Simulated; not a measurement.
Records of electronic-structure calculations.

**Photoemission of Si(111) with OH on 50 % of the top atoms and H on the rest**

The cell holds 34 atoms: 8 H, 2 O and 24 Si. Cell: a = 7.679 Å, b = 7.679 Å, c = 24.634 Å, α = 90.0°, β = 90.0°, γ = 60.0°. It derives from Si. How the cell was made: terminated face; group: OH; share of top atoms: 0.5; rest: H; oxygen in back bonds: 0; lower face: H.; then relaxed. Regions: ad, 6 atoms (2 O and 4 H); L1, 4 atoms (4 Si); L2, 4 atoms (4 Si); L3, 4 atoms (4 Si); mid, 4 atoms (4 Si); rest, 12 atoms (8 Si and 4 H). Vacuum lies along c.

```
method                                                          : DFT, PBE, plane-wave PAW, default files, scalar-relativistic
program                                                         : unnamed code
settings of one run                                             : cutoff 420 eV, 3×3×1 k-mesh, Fermi-Dirac occupations, smearing width 0.02 eV, photon energies (21.2, 100, 1486.7, 5414.7, 5950) eV, gaussian fwhm 0.35 eV, lorentzian fwhm at zero 0.05 eV, lorentzian slope 0.08 eV per eV, sample temperature 20 K, light linear, analyser angle 54.7 deg from the beam (unpolarised) or the polarisation (linear), emission gaussian fwhm 0.2 eV, emission angle 60 deg from the normal, DOS method Gaussian, spectral half width 0.08 eV, supercell matrix ([2, 0, 0], [0, 2, 0], [0, 0, 1]), paw, dipole on, PAW set soft 2
cost                                                            : 3 runs, 11 min in all on 4 threads of Arm Neoverse V2, shared host (the runs of this entry)
notes                                                           : The program’s warnings: xc potential rough in thin density. The affinity uses the Kohn–Sham gap, which is too small, so the true affinity is lower and the true ionisation potential usually higher.
ionisation potential                                            : 4.53 eV (upper face; lower face 4.62 eV)
electron affinity (Kohn–Sham)                                   : 3.47 eV (slab's lowest empty level against the upper vacuum)
Si core shifts among the listed atoms, from the last listed one : -0.04 to +0.68 eV
```

The valence top of Si(111) with OH on 50 % of the top atoms and H on the rest lies 4.53 eV (upper face; lower face 4.62 eV) below the vacuum and the lowest empty level 3.47 eV below the vacuum of the upper face. Only the strongest levels a point were stored, too few to count surface states.

[Logs are printed without paths, hosts, clocks, repeated set-up lines and the standing remarks that a program may print on its own settings, such as how far it seeks lower states.]

[Hosts, paths, dates, database ids (printed as entryN), source tags and the programs' standing remarks are cut or masked in the printed files.]

[Maps of the electrostatic potential energy from the program leave out the sawtooth potential of an applied field or a dipole correction, so their vacuum need not be flat; work functions include it.]
